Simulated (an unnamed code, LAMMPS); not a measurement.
# Ionic liquid EMIM+ Cl- at 300 K (100 atoms) in motion, part 3 of 3

How do the atoms of ionic liquid EMIM+ Cl- at 300 K (100 atoms) move, and what local order do they keep?

unnamed code; Kohn-Sham DFT, RPBE+D4, PAW (set soft_2), plane waves.

The cell: 30 C, 10 N, 55 H and 5 Cl. The network of contacts between molecules at the start is that of the classical potential that made the cell. The density was typed from a rule of thumb and may lie off the real one at this temperature. The Brillouin zone is sampled at Γ only, in a cell whose shortest periodic width is 10 Å.

So far, density (g/cm³): step 4 (structure statistics late in the run) 1.18.

## 5. Single point at the last frame (continued)

Electrostatic potential energy in the bc plane at fractional x = 0.237, with atoms of H and C and N and Cl within 0.2 Å of it. With pseudopotentials it is smooth inside the atoms' cores, unlike the true potential.

Ten even steps from '_' (-46 eV) to '@' (7 eV), each cell a mean:
```
@@@@@@@@@@@@==..**@@@@@@@@@@@@##..__..**@@@@@@@@@@@@@@@@
@@@@@@@@@@%%**--++%%@@@@@@@@@@%%**==++##%%@@@@@@@@@@@@@@
@@@@%%%%%%##::____++%%@@@@@@@@@@##--..::####****++##@@@@
@@%%**::::**::__..++%%@@@@@@@@@@##..____++++..--++##@@@@
@@%%--____++##++**%%@@@@@@@@@@@@%%==..--##**--++%%@@@@@@
@@%%**::--##%%@@@@@@@@@@@@@@@@@@@@%%%%%%%%%%%%%%@@@@@@@@
@@@@%%++##@@@@@@@@@@@@@@@@@@@@@@@@@@@@@@@@@@@@@@@@@@@@@@
@@@@%%++##@@@@@@@@@@@@@@@@@@@@@@@@@@@@@@@@@@@@@@@@@@@@@@
@@@@@@@@@@@@@@@@@@@@@@@@@@@@@@@@@@@@@@@@@@@@@@@@@@@@@@@@
@@@@@@@@@@@@@@@@@@@@@@@@@@@@@@@@@@@@##**##%%@@@@@@@@@@@@
@@@@@@@@##++**%%@@@@@@@@@@@@@@@@@@##::__..++@@@@@@@@@@@@
@@@@@@%%--____==%%@@@@@@@@@@@@@@@@++______==@@@@@@@@@@@@
@@@@@@##::____--%%@@@@@@@@@@@@@@@@##--..::**@@@@@@@@@@@@
@@@@@@%%++::::**@@@@@@@@@@@@@@@@@@@@%%##%%@@@@@@@@@@@@@@
@@@@@@@@@@%%%%@@@@@@@@@@@@@@@@@@@@@@@@@@@@@@@@@@@@@@@@@@
@@@@@@@@@@@@@@@@@@@@%%%%@@@@@@@@@@@@@@@@@@@@@@@@@@@@@@@@
@@@@@@@@@@@@@@@@@@@@@@@@@@@@@@@@@@@@@@@@@@@@@@@@@@@@@@@@
####%%@@@@@@@@@@@@@@@@@@@@%%%%%%%%%%@@@@@@@@@@@@@@%%####
==--##%%@@@@@@@@@@@@@@@@@@##==--++##%%@@@@@@@@@@@@##::--
==--++%%@@@@@@@@@@@@@@@@@@##::..==##%%@@@@@@@@@@@@%%##**
##++..==%%@@@@@@@@@@@@@@@@%%**++####%%@@@@@@@@@@@@@@@@%%
@@%%++##@@@@@@@@@@@@@@@@@@@@%%####%%%%@@@@@@@@@@@@@@@@@@
@@@@@@@@@@@@@@@@@@@@@@@@@@@@%%##++==**%%@@@@@@@@@@@@@@@@
@@@@@@@@@@@@##**%%@@@@@@@@@@%%**..__..**@@@@@@@@@@@@@@@@
```
Columns run along b (10.1 Å; values clipped at the 3rd and 97th percentile), rows up along c (10.1 Å). Atoms in or near the plane, at fractional coordinates: H at (0.95, 0.22), H at (0.09, 0.13), C at (0.13, 0.80), C at (0.27, 0.87), H at (0.25, 0.97), C at (0.66, 0.85), N at (0.62, 0.99), Cl at (0.69, 0.52), Cl at (0.20, 0.48).

Valence density in the bc plane at fractional x = 0.237, with atoms of H and C and N and Cl within 0.2 Å of it. It is the smooth field of the valence electrons, not physical close to the nuclei.

Ten even steps from '_' (0.0 e/Å³) to '@' (3.4 e/Å³), each cell a mean:
```
____________--++::____________::##@@##::________________
__________..--++--..__________..--++==::________________
____......::==++==::____________..--==--::::::----..____
__..--==----======::____________..====++==--==++==..____
__..--++==--::::....____________..------::::----::______
____::====::..____________________....____......________
____..--::..____________________________________________
____..::..______________________________________________
________________________________________________________
__________________________________..::--::..____________
________::----..__________________::======--..__________
______..========..________________--==::--==..__________
______::==----==::________________::======::____________
______..--====--..__________________..::....____________
________........________________________________________
________________________________________________________
________________________________________________________
::....______________________......__________________..::
==--::____________________..==++==::..____________..--++
--==--..__________________::++##++::..______________::--
..--++::__________________..----::..__________________..
__..::..____________________..........__________________
____________________________..::--==--..________________
____________....____________..--%%@@##::________________
```
Columns run along b (10.1 Å), rows up along c (10.1 Å). Atoms in or near the plane, at fractional coordinates: H at (0.95, 0.22), H at (0.09, 0.13), C at (0.13, 0.80), C at (0.27, 0.87), H at (0.25, 0.97), C at (0.66, 0.85), N at (0.62, 0.99), Cl at (0.69, 0.52), Cl at (0.20, 0.48).

Mean Löwdin charges: C -0.17, Cl -0.74, H +0.21, N +0.04 e (they miss 1.3 % of the electrons, so they add up to more than the cell's charge). The largest share in the top eV of filled states is Cl p (93 % of the projected weight), and in the lowest eV of empty states C p (57 % of the projected weight).

The surroundings of H28, picked at random, nearest first, numbered as they follow in the input and with coordinates relative to it.

```tsv
atom	x	y	z	distance (Å)	bonds	Löwdin charge (e)	Fx	Fy	Fz (eV/Å)
H28	0.00	0.00	0.00	0.00	1	0.18	-0.05	0.26	-0.20
C20	0.81	0.64	-0.38	1.10	4	-0.43	1.37	-0.63	1.44
H29	1.76	0.21	0.11	1.78	1	0.16	-0.92	0.33	-0.81
H30	0.89	0.56	-1.48	1.82	1	0.20	-0.11	0.57	0.61
H66	0.34	-1.96	0.28	2.01	1	0.20	-0.83	0.08	0.00
H93	-1.30	-1.30	-1.04	2.12	1	0.20	-0.62	0.04	-0.38
C21	0.70	2.03	0.28	2.17	4	-0.15	0.00	-0.88	-0.86
H32	0.55	1.90	1.34	2.39	1	0.19	0.35	-0.12	0.54
N22	-0.53	2.71	-0.09	2.76	3	0.04	-1.49	0.44	-1.99
C58	1.06	-2.66	-0.08	2.87	4	-0.45	0.69	-0.94	1.00
```

The column of bonds counts only the pairs H-C within 1.34 Å, C-C within 1.85 Å, C-N within 1.79 Å; other neighbours, such as metal atoms beside each other in a compound, aren't counted, and periodic images can show an atom twice.

## 6. Outcome

| Item | Value |
| --- | --- |
| mean temperature, second half | 314.1 K |
| temperature swing, second half | 14.33 K |
| slope of the conserved energy against time, by least squares | -0.2105 meV/atom/ps |
| free energy per atom | -177.4359 eV/atom |
| pressure | -0.811 GPa |
| r.m.s. force component | 0.8365 eV/Å |
| gap (highest filled to lowest empty level) | 2.696 eV |
| wall time of the 2 DFT runs | 53 min |

What this shows: Over the second half of 200 fs the temperature averages 314 K with swings of 14 K r.m.s. The conserved energy stays within 0.14 meV/atom, peak to peak. The run spans 0.20 ps, too short for its means to be equilibrium values. With the cutoffs above, 50 % of C atoms have 3 and as many 4, all H atoms have 1 and all N atoms have 3 bonded neighbours. Between filled and empty levels lie 2.70 eV (at Γ alone); a semilocal functional tends to put such gaps too low. In a disordered cell it changes from sample to sample and from frame to frame.

**Limits.** The network of contacts between molecules at the start is that of the classical potential that made the cell; DFT moved the atoms only locally, and no bond changed. The pressure of a single frame lacks the kinetic term, about 0.42 GPa here.

Measured cost of this study's runs, whether or not they are used above (H11C6N2Cl, 100 atoms), on shared hosts:

| program | run | level | k-mesh | cutoff | hardware | wall time |
| --- | --- | --- | --- | --- | --- | --- |
| unnamed code | dynamics of 400 steps | RPBE+D4 | 1×1×1 | 420 eV | 4 threads of Arm Neoverse N1 | 53 min |
| unnamed code | SCF and DOS | RPBE+D4 | 1×1×1 | 420 eV | 4 threads of Arm Neoverse N1 | 19 s |

[Logs are printed without paths, hosts, clocks, repeated set-up lines and the standing remarks that a program may print on its own settings, such as how far it seeks lower states.]

[Hosts, paths, dates, database ids (printed as entryN), source tags and the programs' standing remarks are cut or masked in the printed files.]
